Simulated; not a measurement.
# NiO (Fm-3m): from the cell to its phonons

How does NiO (Fm-3m) vibrate, and is this structure a minimum?

Program: an electronic-structure code. Level of theory: DFT PBEsol, scalar-relativistic, plane waves, PAW. Results are calculated unless marked as measured.

## (1) Starting point

It takes space group Fm-3m (No. 225, cubic). Conventional cell: a = 4.172 Å, b = 4.172 Å, c = 4.172 Å, α = 90.00°, β = 90.00°, γ = 90.00°. Ni has 6 O at 2.09 Å nearest. Nearest to O lie 6 Ni at 2.09 Å. Farther neighbours and most contacts between anions are not listed.

As a file:

```cif
data_structure
_symmetry_space_group_name_H-M 'Fm-3m'
_symmetry_Int_Tables_number 225
_cell_length_a 4.1718
_cell_length_b 4.1718
_cell_length_c 4.1718
_cell_angle_alpha 90.000
_cell_angle_beta 90.000
_cell_angle_gamma 90.000
_cell_volume 72.61
loop_
_atom_site_label
_atom_site_type_symbol
_atom_site_symmetry_multiplicity
_atom_site_Wyckoff_symbol
_atom_site_fract_x
_atom_site_fract_y
_atom_site_fract_z
_atom_site_occupancy
Ni1 Ni 4 a 0.00000 0.00000 0.00000 1
O1 O 4 b 0.50000 0.00000 0.00000 1
```

## (2) A magnetic order at the starting cell, 2 atoms

Phonons depend on the magnetic state, so simple orders are compared first, at the starting cell. This run starts ferromagnetic.

input.yaml reads:

```yaml
crystal:
  lattice:
    - [0.0, 2.0859016414, 2.0859016414]
    - [2.0859016414, 0.0, 2.0859016414]
    - [2.0859016414, 2.0859016414, 0.0]
  atoms:
    - { symbol: Ni, position: [0.0, 0.0, 0.0], spin: 2.0 }
    - { symbol: O, position: [0.5, 0.5, 0.5], spin: 1.0 }
kpoints:
  mp_grid: { grid: [12, 12, 12] }
hamiltonian:
  xc: pbesol
scf:
  occupations: { method: gaussian, width: 0.05 }
  max_iter: 100
output:
  forces: true
  stress: true
  eigenvalues: true
  populations: true
magnetization:
  spin_polarized: true
```

Command:

```sh
dft run input.yaml --threads 4 --pin off --max-ram 7168MiB --backend cpu --events-out ev --progress --plain --runs-dir out
```

Numbers of over 12 decimals in the logs are rounded to 6 here.

Log:

```text
Engine: dft, aarch64-unknown-linux-gnu
Pseudopotentials: kind: paw
Pseudopotential: Ni, paw, valence charge 18, recommended cutoff 420 eV (normal), Ni.paw
Pseudopotential: O, paw, valence charge 6, recommended cutoff 420 eV (normal), O.paw
Functional definition: PBEsol
  exchange = pbesol_x
  correlation = pbesol_c
Crystal: 2 atoms, lattice volume = 18.151 Å³
[...]
k-point 2 ↑: bands = [... 8 lower, 11.9722, 11.9722, 12.2767, 12.9964, 12.9964, 17.3291, 28.2019, 31.8717, ... 2 higher]
  k-point 71 ↓: bands = [... 8 lower, 13.3752, 13.3752, 13.7702, 14.4000, 15.1500, 23.1886, 25.1452, 25.1452, ... 2 higher]
--- Löwdin populations: 2 sites ---
  site symbol       q [e]    m [muB]
     0     Ni     16.9909     1.2238
     1      O      6.8932     0.3126
  spilling = 0.004827 (of n_electrons = 24.000000)
[key lines of the parts left out:]
SCF converged after 18 iterations
Magnetization: 1.5354 μB (12.7677 up, 11.2323 down)
Free energy (F): -6364.263305 eV
Fermi energy:    14.386988 eV
P = ⅓ Tr σ = -6.4683 GPa (-64.683 kbar)
```

It took 2.7 s on 4 threads of Arm Neoverse V1, shared host; peak memory 0.31 GiB; 8.9 s of CPU time.

This step gave:

- magnetization: 1.535 μB
- absolute magnetization: 1.542 μB
- site moments: 1.244, 0.2436 μB
- pressure: -6.468 GPa
- volume per atom: 9.076 Å³
- gap on the k-mesh: 0 eV

The cell carries a net spin moment of 1.54 μB and an absolute one of 1.54 μB.

## (3) A magnetic order at the starting cell, 4 atoms

Phonons depend on the magnetic state, so simple orders are compared first, at the starting cell. This run starts antiferromagnetic, q = (0.5, 0.5, 0.5).

System of this step: NiO (Fm-3m). It takes space group Fm-3m (No. 225, cubic). The conventional cell has a = 4.172 Å, b = 4.172 Å, c = 4.172 Å, α = 90.00°, β = 90.00°, γ = 90.00°. Ni has 6 O at 2.09 Å nearest. O has 6 Ni at 2.09 Å nearest. Farther neighbours and most contacts between anions are not listed.

input.yaml, the sections that differ from step 2:

```yaml
crystal:
  lattice:
    - [2.0859016414, 0.0, -2.0859016414]
    - [2.0859016414, -2.0859016414, 0.0]
    - [-2.0859016414, -2.0859016414, -4.1718032828]
  atoms:
    - { symbol: Ni, position: [0.0, 0.5, 0.5], spin: -2.0 }
    - { symbol: Ni, position: [0.0, 0.0, 0.0], spin: 2.0 }
    - { symbol: O, position: [0.5, 0.25, 0.75], spin: -1.0 }
    - { symbol: O, position: [0.5, 0.75, 0.25], spin: 1.0 }
# kpoints, hamiltonian, scf, output, magnetization: as in step 2
```

Log:

```text
[...]
Crystal: 4 atoms, lattice volume = 36.303 Å³
Basis set: ecut = 420 eV, 683 PW (Γ), exchange–correlation on 40×40×72 points (8 copies of the dense FFT grid, shifted against one another)
Bands: 33, of which v1, the nominal top of the filled ones, is band 24 counted from 1 (23 counted from 0)
Symmetry: 6 space group operations
[...]
k-point 188 ↓: bands = [... 20 lower, 13.3010, 13.4677, 13.6763, 13.7400, 15.2490, 15.3982, 23.1210, 23.2644, ... 5 higher]
--- Löwdin populations: 4 sites ---
  site symbol       q [e]    m [muB]
     0     Ni     16.9884    -1.2831
     1     Ni     16.9884     1.2831
     2      O      6.8964     0.0000
     3      O      6.8964    -0.0000
  spilling = 0.004800 (of n_electrons = 48.000000)
[key lines of the parts left out:]
SCF converged after 11 iterations
Magnetization: 0.0000 μB (24.0000 up, 24.0000 down)
Free energy (F): -12729.045646 eV
Fermi energy:    14.254017 eV
P = ⅓ Tr σ = -7.6967 GPa (-76.967 kbar)
```

The job ended after 13 s (4 threads; peak memory 0.56 GiB).

At this level the gap is 0.74 eV on the k-mesh of the self-consistent run, which can miss the band edges. The cell carries a net spin moment of 0.00 μB and an absolute one of 2.90 μB, so the moments cancel.

## (4) A magnetic order at the starting cell, 4 atoms (run 2)

Phonons depend on the magnetic state, so simple orders are compared first, at the starting cell. This run starts antiferromagnetic, q = (0.5, 0.5, 0).

input.yaml, the sections that differ from step 3:

```yaml
crystal:
  lattice:
    - [2.0859016414, -2.0859016414, 0.0]
    - [-2.0859016414, -2.0859016414, 0.0]
    - [0.0, 0.0, -4.1718032828]
  atoms:
    - { symbol: Ni, position: [0.5, 0.5, 0.5], spin: -2.0 }
    - { symbol: Ni, position: [0.0, 0.0, 0.0], spin: 2.0 }
    - { symbol: O, position: [0.5, 0.5, 0.0], spin: -1.0 }
    - { symbol: O, position: [0.0, 0.0, 0.5], spin: 1.0 }
kpoints:
  mp_grid: { grid: [10, 10, 8] }
# hamiltonian, scf, output, magnetization: as in step 3
```

Log:

```text
[...]
Crystal: 4 atoms, lattice volume = 36.303 Å³
Basis set: ecut = 420 eV, 681 PW (Γ), exchange–correlation on 40×40×60 points (8 copies of the dense FFT grid, shifted against one another)
Bands: 33, of which v1, the nominal top of the filled ones, is band 24 counted from 1 (23 counted from 0)
Symmetry: 16 space group operations
[...]
k-point 104 ↓: bands = [... 20 lower, 13.3367, 13.3367, 13.6085, 13.7581, 14.2410, 14.9795, 22.7944, 23.0773, ... 5 higher]
--- Löwdin populations: 4 sites ---
  site symbol       q [e]    m [muB]
     0     Ni     17.0219    -0.9701
     1     Ni     17.0220     0.9701
     2      O      6.8651     0.0750
     3      O      6.8651    -0.0750
  spilling = 0.004705 (of n_electrons = 48.000000)
[key lines of the parts left out:]
SCF converged after 5 iterations
Magnetization: -0.0000 μB (24.0000 up, 24.0000 down)
Free energy (F): -12728.466795 eV
Fermi energy:    14.350696 eV
P = ⅓ Tr σ = -8.2797 GPa (-82.797 kbar)
```

The job ended after 34 s (4 threads; peak memory 0.99 GiB; 2.2 min of CPU time).

The cell carries a net spin moment of 0.00 μB and an absolute one of 2.18 μB, so the moments cancel.

## (5) The orders compared

An antiferromagnetic start is carried into the relaxation if it ends more than 3 meV per atom below the ferromagnetic start.

Numbers from this step:

```
start carried on : antiferromagnetic, q = (0.5, 0.5, 0.5)
```

Orders, by row:

| starting order | atoms | energy from the first start (meV/atom) | largest moment (μB) | gap on mesh (eV) | net moment of the cell (μB) | order kept |
| --- | --- | --- | --- | --- | --- | --- |
| ferromagnetic | 2 | 0 | 1.24 | 0 | 1.54 | yes |
| antiferromagnetic, q = (0.5, 0.5, 0.5) | 4 | -130.2 | 1.31 | 0.74 | 0 | yes |
| antiferromagnetic, q = (0.5, 0.5, 0) | 4 | 15.1 | 0.97 | 0 | 0 | yes |

The start carried on is the antiferromagnetic, q = (0.5, 0.5, 0.5) one.

[end of part 1 of 3]

[Logs are printed without paths, hosts, clocks, repeated set-up lines and the standing remarks that a program may print on its own settings, such as how far it seeks lower states.]

[Hosts, paths, dates, database ids (printed as entryN), source tags and the programs' standing remarks are cut or masked in the printed files.]
